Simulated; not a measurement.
Entries from a set of simulations; values are calculated unless marked as measured.

Simulated STM of Nb2COS MXene, 3 layers, AB. The cell holds 15 atoms: 3 S, 6 Nb, 3 C and 3 O. Its edges and angles: a = 3.192 Å, b = 3.192 Å, c = 38.520 Å, α = 90.0°, β = 90.0°, γ = 120.0°. Vacuum lies along c. The calculation used plane-wave DFT, r2SCAN-D4, built-in PAW; Tersoff-Hamann images (and 1 further level or step), with cutoff 500 eV, 24×24×1 k-mesh, Fermi-Dirac occupations, smearing width 0.05 eV, surface Nb2COS MXene, 3 layers, AB, biases (-0.8, -2, -3, 0.8, 2, 3) V, heights (3.5) Å in one of its runs. The work function is 5.56 eV and the filled states, sample bias -0.8 V, setpoint the mean density at 3.5 Å are corrugation 0.15 Å, highest over O. The filled states, sample bias -2 V, setpoint the mean density at 3.5 Å are corrugation 0.22 Å, highest over O, the filled states, sample bias -3 V, setpoint the mean density at 3.5 Å are corrugation 0.23 Å, highest over O and the empty states, sample bias +0.8 V, setpoint the mean density at 3.5 Å are corrugation 0.10 Å, highest over O. The empty states, sample bias +2 V, setpoint the mean density at 3.5 Å are corrugation 0.093 Å, highest over Nb and the empty states, sample bias +3 V, setpoint the mean density at 3.5 Å are corrugation 0.070 Å, highest over O. It took 4 runs, 13 min in all on 4 threads of Arm Neoverse V1, shared host (the runs of this entry). The bright spots lie over O in the filled states and over O or, by bias and height, over Nb in the empty states, with corrugations from 0.070 to 0.23 Å. Between 3 and 5 Å the density falls as exp(−2κz) with κ from 1.04 to 1.50 Å⁻¹, so the current drops by a factor of 8.0 to 20 per ångström. The program's warnings: xc potential rough in thin density. The main runs have no spin polarisation; a magnetic state could lie lower and would change these results. Spin-orbit coupling is left out. The MXene's terminations sit over the metal atoms of its far layer; the site over carbon or nitrogen, which some compounds prefer, was not run.

[Hosts, paths, dates, database ids (printed as entryN), source tags and the programs' standing remarks are cut or masked in the printed files.]
